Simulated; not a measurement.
Records of electronic-structure calculations.

```xyz
6
Lattice="3.360 0.000 0.000 -1.680 2.910 0.000 0.000 0.000 27.428" Properties=species:S:1:pos:R:3 subject="1T-VSeTe bilayer (like faces together) in a perpendicular field" method="plane-wave DFT, LDA, built-in PAW (and 1 further level or step)" program="unnamed code" settings_of_one_run="cutoff 420 eV, 18×18×1 k-mesh, smearing width 0.02585 eV, 2 layers, stack 1T-VSeTe bilayer (like faces together), PAW set soft 2" cost="8 runs, 6 min in all on 4 threads of Intel Xeon Platinum 8488C (Sapphire Rapids), shared host (the runs of this entry)" notes="The program’s warnings: xc potential rough in thin density. The first relaxation ran with spin and lost its moment, and the later runs have none; other magnetic states were not tried. Spin-orbit coupling is left out, which matters for the bands of elements this heavy." gap_without_field="none" work_function_upper_face="4.68 eV" equivalent_conductor_thickness_atoms_held="12.2 Å"
Te    1.680    0.970    9.000
V     0.000    0.000   10.801
Se    0.000    1.940   12.269
Te    0.000    0.000   18.428
V     0.000    1.940   16.630
Se    1.680    0.970   15.157
```

[Logs are printed without paths, hosts, clocks, repeated set-up lines and the standing remarks that a program may print on its own settings, such as how far it seeks lower states.]

[Hosts, paths, dates, database ids (printed as entryN), source tags and the programs' standing remarks are cut or masked in the printed files.]

[Maps of the electrostatic potential energy from the program leave out the sawtooth potential of an applied field or a dipole correction, so their vacuum need not be flat; planar profiles and work functions include it.]
